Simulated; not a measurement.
**W2C monolayer: modes against biaxial strain in the plane of the sheet**

Aim: how do the optical modes of W2C monolayer shift and split under this strain?

Calculated with an electronic-structure code; DFT PBE, scalar-relativistic, plane waves, PAW; PAW set soft_1.

### 1. The structure

The cell holds 3 atoms: 1 C and 2 W. Cell: a = 2.900 Å, b = 2.900 Å, c = 28.600 Å, α = 90.0°, β = 90.0°, γ = 120.0°. Vacuum lies along c. The height across the vacuum is the one that the program set for its solve, not the one typed.

### 2. A rough relaxation first

The start is far from rest, so a relaxation with loose tolerances brings it close first. The program lengthens the typed cell of 20.0 Å along the normal to 28.6 Å, as its cut-off of the electrostatics needs, and moves no atom.

File input.yaml:

```yaml
crystal:
  lattice:
    - [2.9, 0.0, 0.0]
    - [-1.45, 2.51147, 0.0]
    - [0.0, 0.0, 20.0]
  atoms:
    - { symbol: C, position: [0.0, 0.0, 0.5] }
    - { symbol: W, position: [0.333333, 0.666667, 0.56] }
    - { symbol: W, position: [0.666667, 0.333333, 0.44] }
  periodic: [true, true, false]
kpoints:
  mp_grid: { grid: [9, 9, 1] }
hamiltonian:
  xc: pbe
  pseudopotentials: { kind: paw, paw: { folder: soft_1 } }
scf:
  occupations: { method: gaussian, width: 0.1 }
output:
  forces: true
  stress: true
  eigenvalues: true
relax:
  adjacent_minimum: "off"
  f_tol: 0.05
  max_steps: 80
  cell: { stress_2d_tol: 0.02 }
```

Launch:

```sh
> dft run input.yaml --threads 4 --pin off --max-ram 16384MiB --backend cpu --events-out ev --progress --plain --runs-dir out
```

Numbers of over 12 decimals in the logs are rounded to 6 here.

What it wrote:

```text
[...]
F+E_penalty+E_count = -21019.73371604 eV   max|allowed force component| = 1.295e-3 eV/Å   (the final SCF, on the basis selected at the relaxed cell)
  cell:  # Å, volume = 203.6850 Å³
    - [2.867683, 0, 0]
    - [-1.433842, 2.483487, 0]
    - [0, 0, 28.6]
  atoms:
    - { symbol: C, position: [0, 0, 0.349650] }
    - { symbol: W, position: [0.333333, 0.666667, 0.396291] }
    - { symbol: W, position: [0.666667, 0.333333, 0.303010] }
[key lines of the parts left out:]
SCF converged after 7 iterations
Free energy (F): -21019.733716 eV
Fermi energy:    -5.190260 eV
P = ½ c Tr σ = -0.0046 N/m
```

Run time: 13 s. Hardware: 4 threads of Arm Neoverse V2, shared host; peak memory 0.47 GiB; 45 s of CPU time.

Relaxation path:

```tsv
step	energy less that of the first step (eV)	largest force component (eV/Å)	volume (Å³)
1	0.0000	1.4053	208.30
2	-0.0969	0.2490	218.72
3	-0.1108	0.2106	215.36
4	-0.1339	0.8797	202.83
5	-0.1566	0.4684	206.48
6	-0.1765	0.3425	204.56
7	0.3718	2.0833	188.32
8	-0.1836	0.0756	203.70
9	-0.1839	0.0026	203.56
10	-0.1839	0.0009	203.73
11	-0.1839	0.0014	203.69
12*	-0.1831	0.0013	203.69
```

Relaxation steps marked * repeat the geometry before them on a plane-wave basis chosen anew for their cell, so energy and pressure can jump there. Relaxation step 7 was tried and not accepted.

The run keeps the 12 symmetry operations that it works with, so distortions that break them were not tested.

```tsv
cell as run	before	after	change
a (Å)	2.900	2.868	-1.1 %
b (Å)	2.900	2.868	-1.1 %
```

The atoms that moved most (Å, along periodic axes as changes of fractional coordinates times the final cell, across vacuum about the mean position):

```tsv
atom	dx	dy	dz	length
W3	0.000	0.000	-0.134	0.134
W2	0.000	0.000	0.134	0.134
```

The relaxed structure:

```xyz
3
Lattice="2.8677 0.0000 0.0000 -1.4338 2.4835 0.0000 0.0000 0.0000 28.6000" Properties=species:S:1:pos:R:3
C     0.0000    0.0000   10.0000
W     0.0000    1.6557   11.3339
W     1.4338    0.8278    8.6661
```

Numbers from this step:

```
gap on the k-mesh : 0 eV
area per atom     : 2.374 Å²
```

The relaxation ends with a largest force component of 0.0013 eV/Å.

### 3. Relaxation

Harmonic phonons are second derivatives at a point where the forces vanish, and they are wanted at zero stress, so atoms and cell are relaxed first.

File input.yaml:

```yaml
crystal:
  lattice:
    - [2.8676834885, 0.0, 0.0]
    - [-1.4338417442, 2.483486751, 0.0]
    - [0.0, 0.0, 28.6]
  atoms:
    - { symbol: C, position: [0.0, 0.0, 0.3496503497] }
    - { symbol: W, position: [0.3333333333, 0.6666666667, 0.3962911893] }
    - { symbol: W, position: [0.6666666667, 0.3333333333, 0.30300951] }
  periodic: [true, true, false]
kpoints:
  mp_grid: { grid: [18, 18, 1] }
hamiltonian:
  xc: pbe
  pseudopotentials: { kind: paw, paw: { folder: soft_1 } }
scf:
  occupations: { method: gaussian, width: 0.1 }
output:
  forces: true
  stress: true
  eigenvalues: true
  write_density: true
  write_potential: true
  elf: true
  volumetric_format: npy
relax:
  adjacent_minimum: "off"
  f_tol: 0.005
  max_steps: 80
  cell: { stress_2d_tol: 0.02 }
```

What it wrote:

```text
[...]
Crystal: 3 atoms, lattice volume = 203.685 Å³
Basis set: ecut = 420 eV, 3983 PW (Γ), exchange–correlation on 40×40×384 points (8 copies of the dense FFT grid, shifted against one another)
Bands: 20, of which v1, the nominal top of the filled ones, is band 16 counted from 1 (15 counted from 0)
Symmetry: 12 space group operations
[...]
k-points: 37 of 324
[...]
SCF iter   1: F=—  HF=-21022.477126 eV  |F-HF|=—  |Δ(HF+E_count)|=         —  Δρ=5.42e-2  dr2=1.35e1  ethr=3.10e-3  ⟨swp⟩=11.6  Hψ=6109  notcnv=0
[...]
SCF iter   9: F=-21019.724581 eV  HF=-21019.724581 eV  |F-HF|=2.72e-8  |Δ(HF+E_count)|=   1.33e-8  Δρ=2.67e-6  dr2=1.06e-8  ethr=3.13e-10  ⟨swp⟩=23.4  Hψ=10114  notcnv=0
SCF 1 converged in 9 iterations: F = -21019.724581 eV  dr2 = 1.06e-8
[...]
relax step   1: F+E_penalty+E_count = -21019.72458130 eV  Δ(F+E_penalty+E_count) = +0.000e0 eV  max|allowed force component| = 9.976e-2 eV/Å  Δτ_max = 0.0000 Å  P = +0.279 N/m  Ω = 203.685 Å³  fix = [c, alpha, beta]  reactions: c +0.000 N/m  (9 SCF iters, dr2 threshold 1.00e-7 eV, accepted)
Crystal: 3 atoms, lattice volume = 205.053 Å³
Basis set: ecut = 420 eV, 3995 PW (Γ), exchange–correlation on 40×40×384 points (8 copies of the dense FFT grid, shifted against one another)
[...]
SCF iter   5: F=-21019.725786 eV  HF=-21019.725786 eV  |F-HF|=1.73e-7  |Δ(HF+E_count)|=   5.68e-7  Δρ=6.25e-6  dr2=1.12e-7  ethr=9.37e-10  ⟨swp⟩=21.2  Hψ=10042  notcnv=0
SCF 2 converged in 5 iterations: F = -21019.725786 eV  dr2 = 1.12e-7
relax step   2: F+E_penalty+E_count = -21019.72578578 eV  Δ(F+E_penalty+E_count) = -1.204e-3 eV  max|allowed force component| = 4.403e-2 eV/Å  Δτ_max = 0.0108 Å  P = -0.337 N/m  Ω = 205.053 Å³  energy of the carried Pulay correction = -2.510e-4 eV  fix = [c, alpha, beta]  reactions: c -0.000 N/m  (5 SCF iters, dr2 threshold 3.00e-7 eV, accepted)
Crystal: 3 atoms, lattice volume = 204.610 Å³
[...]
SCF iter   5: F=-21019.725609 eV  HF=-21019.725609 eV  |F-HF|=1.54e-8  |Δ(HF+E_count)|=   1.57e-7  Δρ=5.73e-6  dr2=7.63e-8  ethr=5.54e-10  ⟨swp⟩=23.1  Hψ=9408  notcnv=0
SCF 3 converged in 5 iterations: F = -21019.725609 eV  dr2 = 7.63e-8
relax step   3: F+E_penalty+E_count = -21019.72560883 eV  Δ(F+E_penalty+E_count) = +1.769e-4 eV  max|allowed force component| = 7.888e-2 eV/Å  Δτ_max = 0.0048 Å  P = +0.537 N/m  Ω = 204.610 Å³  energy of the carried Pulay correction = -1.698e-4 eV  fix = [c, alpha, beta]  (5 SCF iters, dr2 threshold 1.77e-7 eV, rejected (line search))
[...]
relax step   4: F+E_penalty+E_count = -21019.72596330 eV  Δ(F+E_penalty+E_count) = -1.775e-4 eV  max|allowed force component| = 6.332e-4 eV/Å  Δτ_max = 0.0015 Å  P = -0.001 N/m  Ω = 204.856 Å³  energy of the carried Pulay correction = -2.149e-4 eV  fix = [c, alpha, beta]  reactions: c -0.000 N/m  (9 SCF iters, accepted)
[...]
SCF iter   6: F=-21019.726173 eV  HF=-21019.726173 eV  |F-HF|=0.00e0  |Δ(HF+E_count)|=   1.74e-9  Δρ=1.11e-8  dr2=1.74e-13  ethr=1.00e-12  ⟨swp⟩=14.2  Hψ=5637  notcnv=0
SCF 5 converged in 6 iterations: F = -21019.726173 eV  dr2 = 1.74e-13
relax step   5: F+E_penalty+E_count = -21019.72617260 eV  Δ(F+E_penalty+E_count) = -2.093e-4 eV  max|allowed force component| = 6.602e-4 eV/Å  Δτ_max = 0.0000 Å  P = +0.002 N/m  Ω = 204.856 Å³  fix = [c, alpha, beta]  reactions: c +0.000 N/m  stress off target by 2.27e-3 N/m on what of the cell is left free  SCF on the basis re-selected at this cell (its energy is not comparable with the rows above)  (6 SCF iters)
basis re-selected at this cell: Δ(F+E_penalty+E_count) = -2.093e-4 eV, ΔP = +0.004 N/m vs the last step (what re-selecting the basis moved, of the pressure what is left beyond the Pulay correction that the steps carried, after the strain that the cell walked since its last selection, with what the two solves' SCF thresholds leave and, on support functions, any second-order correction that the steps lacked; it is no m [...]
SCF converged after 6 iterations
Free energy (F): -21019.726173 eV
[...]
Internal energy: -21019.719601 eV  (E = F + TS)
E sigma→0 (E₀):  -21019.722887 eV
Entropy (-TS):   -0.006572 eV (-2.191 meV/atom)
Fermi energy:    -5.195853 eV
[...]
--- Forces (eV/Å), atoms counted from 1 ---
  atom   1  C      0.00000000     0.00000000     0.00000000
  atom   2  W      0.00000000     0.00000000    -0.00066017
  atom   3  W      0.00000000    -0.00000000     0.00066017
  max |Σ_I F_I| component: 1.08e-19 eV/Å
--- 2D stress c σ (N/m, compression-positive) ---
        0.002272      -0.000000      -0.000000
       -0.000000       0.002272      -0.000000
       -0.000000      -0.000000       0.000000
  P = ½ c Tr σ = 0.0023 N/m
--- Band table (eV; the first three rows and the last of 37) ---
  k-point 0: bands = [... 12 lower, -8.9202, -6.2010, -6.1390, -5.9977, -5.9977, -3.9454, -3.9454, -3.5807]
  k-point 1: bands = [... 12 lower, -8.8373, -6.3049, -6.1632, -6.0588, -5.8935, -4.2779, -4.1204, -3.5259]
  k-point 2: bands = [... 12 lower, -8.6539, -6.6438, -6.5185, -5.9016, -5.5863, -4.5188, -4.3056, -3.5053]
  k-point 36: bands = [... 12 lower, -6.7130, -6.6241, -6.6241, -5.9627, -3.4762, -3.4762, -2.2677, -2.2677]
--- Relaxed structure (4 steps of the walk, 3 accepted, 1 SCFs on fresh bases) ---
[...]
cell:  # Å, volume = 204.8560 Å³
    - [2.875915, -2.895051341474056e-11, 0]
    - [-1.437957, 2.490615, 0]
    - [0, 0, 28.6]
  atoms:
    - { symbol: C, position: [0, 0, 0.349650] }
    - { symbol: W, position: [0.333333, 0.666667, 0.395861] }
    - { symbol: W, position: [0.666667, 0.333333, 0.303440] }
```

Wall time 14 s (4 threads); peak memory 0.55 GiB; 52 s of CPU time.

Relaxation path:

```tsv
step	energy less that of the first step (eV)	largest force component (eV/Å)	volume (Å³)
1	0.0000	0.0998	203.69
2	-0.0012	0.0440	205.05
3	-0.0010	0.0789	204.61
4	-0.0014	0.0006	204.86
5*	-0.0016	0.0007	204.86
```

Relaxation steps marked * repeat the geometry before them on a plane-wave basis chosen anew for their cell, so energy and pressure can jump there. Relaxation step 3 was tried and not accepted.

The run keeps the 12 symmetry operations that it works with, so distortions that break them were not tested.

```tsv
cell as run	before	after	change
a (Å)	2.868	2.876	+0.3 %
b (Å)	2.868	2.876	+0.3 %
```

The atoms that moved most (Å, along periodic axes as changes of fractional coordinates times the final cell, across vacuum about the mean position):

```tsv
atom	dx	dy	dz	length
W3	0.000	0.000	0.012	0.012
W2	0.000	0.000	-0.012	0.012
```

Final coordinates:

```xyz
3
Lattice="2.8759 0.0000 0.0000 -1.4380 2.4906 0.0000 0.0000 0.0000 28.6000" Properties=species:S:1:pos:R:3
C     0.0000    0.0000   10.0000
W     0.0000    1.6604   11.3216
W     1.4380    0.8302    8.6784
```

This step gave:

* area per atom: 2.388 Å²

ELF in the ac plane at fractional y = 0.000, with atoms of C within 0.2 Å of it. It is the smooth field of the valence electrons, not physical close to the nuclei.

Ten even steps from '_' (0.00) to '@' (0.73), each cell a mean:
```
______________________________
______________________________
______________________________
______________________________
______________________________
______________________________
______________________________
______________________________
______________________________
______________________________
______________________________
______________________________
====----::............::----==
@@@@%%**++----::::----++**%%@@
##**++==----========----==++**
==++%%@@@@**==::::==**@@@@%%++
####**==----========----==**##
@@@@%%**++----::::----++**%%@@
======--::::........::::--====
______________________________
______________________________
______________________________
______________________________
______________________________
```
Columns run along a (2.9 Å), rows up along c (28.6 Å). Atoms in or near the plane, at fractional coordinates: C at (0.00, 0.35).

Valence density in the ac plane at fractional y = 0.000, with atoms of C within 0.2 Å of it. It is the smooth field of the valence electrons, not physical close to the nuclei.

Values in e/Å³, 24 rows by 15 columns, each cell a mean:
```
0.0 0.0 0.0 0.0 0.0 0.0 0.0 0.0 0.0 0.0 0.0 0.0 0.0 0.0 0.0
0.0 0.0 0.0 0.0 0.0 0.0 0.0 0.0 0.0 0.0 0.0 0.0 0.0 0.0 0.0
0.0 0.0 0.0 0.0 0.0 0.0 0.0 0.0 0.0 0.0 0.0 0.0 0.0 0.0 0.0
0.0 0.0 0.0 0.0 0.0 0.0 0.0 0.0 0.0 0.0 0.0 0.0 0.0 0.0 0.0
0.0 0.0 0.0 0.0 0.0 0.0 0.0 0.0 0.0 0.0 0.0 0.0 0.0 0.0 0.0
0.0 0.0 0.0 0.0 0.0 0.0 0.0 0.0 0.0 0.0 0.0 0.0 0.0 0.0 0.0
0.0 0.0 0.0 0.0 0.0 0.0 0.0 0.0 0.0 0.0 0.0 0.0 0.0 0.0 0.0
0.0 0.0 0.0 0.0 0.0 0.0 0.0 0.0 0.0 0.0 0.0 0.0 0.0 0.0 0.0
0.0 0.0 0.0 0.0 0.0 0.0 0.0 0.0 0.0 0.0 0.0 0.0 0.0 0.0 0.0
0.0 0.0 0.0 0.0 0.0 0.0 0.0 0.0 0.0 0.0 0.0 0.0 0.0 0.0 0.0
0.0 0.0 0.0 0.0 0.0 0.0 0.0 0.0 0.0 0.0 0.0 0.0 0.0 0.0 0.0
0.0 0.0 0.0 0.0 0.0 0.0 0.0 0.0 0.0 0.0 0.0 0.0 0.0 0.0 0.0
0.0 0.0 0.0 0.0 0.0 0.0 0.0 0.0 0.0 0.0 0.0 0.0 0.0 0.0 0.0
0.1 0.1 0.1 0.2 0.2 0.2 0.2 0.2 0.2 0.2 0.2 0.2 0.2 0.1 0.1
0.5 0.5 0.5 0.5 0.5 0.7 0.9 1.0 1.0 0.9 0.7 0.5 0.5 0.5 0.5
1.6 1.6 1.4 1.1 0.7 0.5 0.4 0.3 0.3 0.4 0.5 0.7 1.1 1.4 1.6
0.5 0.5 0.5 0.5 0.5 0.7 0.9 1.0 1.0 0.9 0.7 0.5 0.5 0.5 0.5
0.2 0.2 0.2 0.2 0.2 0.2 0.2 0.3 0.3 0.2 0.2 0.2 0.2 0.2 0.2
0.0 0.0 0.0 0.0 0.0 0.0 0.0 0.0 0.0 0.0 0.0 0.0 0.0 0.0 0.0
0.0 0.0 0.0 0.0 0.0 0.0 0.0 0.0 0.0 0.0 0.0 0.0 0.0 0.0 0.0
0.0 0.0 0.0 0.0 0.0 0.0 0.0 0.0 0.0 0.0 0.0 0.0 0.0 0.0 0.0
0.0 0.0 0.0 0.0 0.0 0.0 0.0 0.0 0.0 0.0 0.0 0.0 0.0 0.0 0.0
0.0 0.0 0.0 0.0 0.0 0.0 0.0 0.0 0.0 0.0 0.0 0.0 0.0 0.0 0.0
0.0 0.0 0.0 0.0 0.0 0.0 0.0 0.0 0.0 0.0 0.0 0.0 0.0 0.0 0.0
```
Columns run along a (2.9 Å), rows up along c (28.6 Å). Atoms in or near the plane, at fractional coordinates: C at (0.00, 0.35).

Electrostatic potential energy in the ac plane at fractional y = 0.000, with atoms of C within 0.2 Å of it. With pseudopotentials it is smooth inside the atoms' cores, unlike the true potential.

Values in eV, 24 rows by 15 columns, each cell a mean:
```
  0   0   0   0   0   0   0   0   0   0   0   0   0   0   0
  0   0   0   0   0   0   0   0   0   0   0   0   0   0   0
  0   0   0   0   0   0   0   0   0   0   0   0   0   0   0
  0   0   0   0   0   0   0   0   0   0   0   0   0   0   0
  0   0   0   0   0   0   0   0   0   0   0   0   0   0   0
  0   0   0   0   0   0   0   0   0   0   0   0   0   0   0
  0   0   0   0   0   0   0   0   0   0   0   0   0   0   0
  0   0   0   0   0   0   0   0   0   0   0   0   0   0   0
  0   0   0   0   0   0   0   0   0   0   0   0   0   0   0
  0   0   0   0   0   0   0   0   0   0   0   0   0   0   0
  0   0   0   0   0   0   0   0   0   0   0   0   0   0   0
  0   0   0   0   0   0   0   0   0   0   0   0   0   0   0
  0   0   0   0   0   0   0  -1  -1   0   0   0   0   0   0
 -1  -1  -2  -3  -4  -6  -7  -8  -8  -7  -6  -4  -3  -2  -1
 -8  -8  -8 -10 -14 -19 -24 -25 -25 -24 -19 -14 -10  -8  -8
-26 -26 -25 -22 -12  -9  -9  -9  -9  -9  -9 -12 -22 -25 -26
 -9  -9  -9 -10 -14 -19 -23 -24 -24 -23 -19 -14 -10  -9  -9
 -1  -2  -2  -3  -5  -7  -8  -9  -9  -8  -7  -5  -3  -2  -2
  0   0   0   0   0   0  -1  -1  -1  -1   0   0   0   0   0
  0   0   0   0   0   0   0   0   0   0   0   0   0   0   0
  0   0   0   0   0   0   0   0   0   0   0   0   0   0   0
  0   0   0   0   0   0   0   0   0   0   0   0   0   0   0
  0   0   0   0   0   0   0   0   0   0   0   0   0   0   0
  0   0   0   0   0   0   0   0   0   0   0   0   0   0   0
```
Columns run along a (2.9 Å; values clipped at the 3rd and 97th percentile), rows up along c (28.6 Å). Atoms in or near the plane, at fractional coordinates: C at (0.00, 0.35).

(Part 1 of 3 ends here.)

[Logs are printed without paths, hosts, clocks, repeated set-up lines and the standing remarks that a program may print on its own settings, such as how far it seeks lower states.]

[Hosts, paths, dates, database ids (printed as entryN), source tags and the programs' standing remarks are cut or masked in the printed files.]
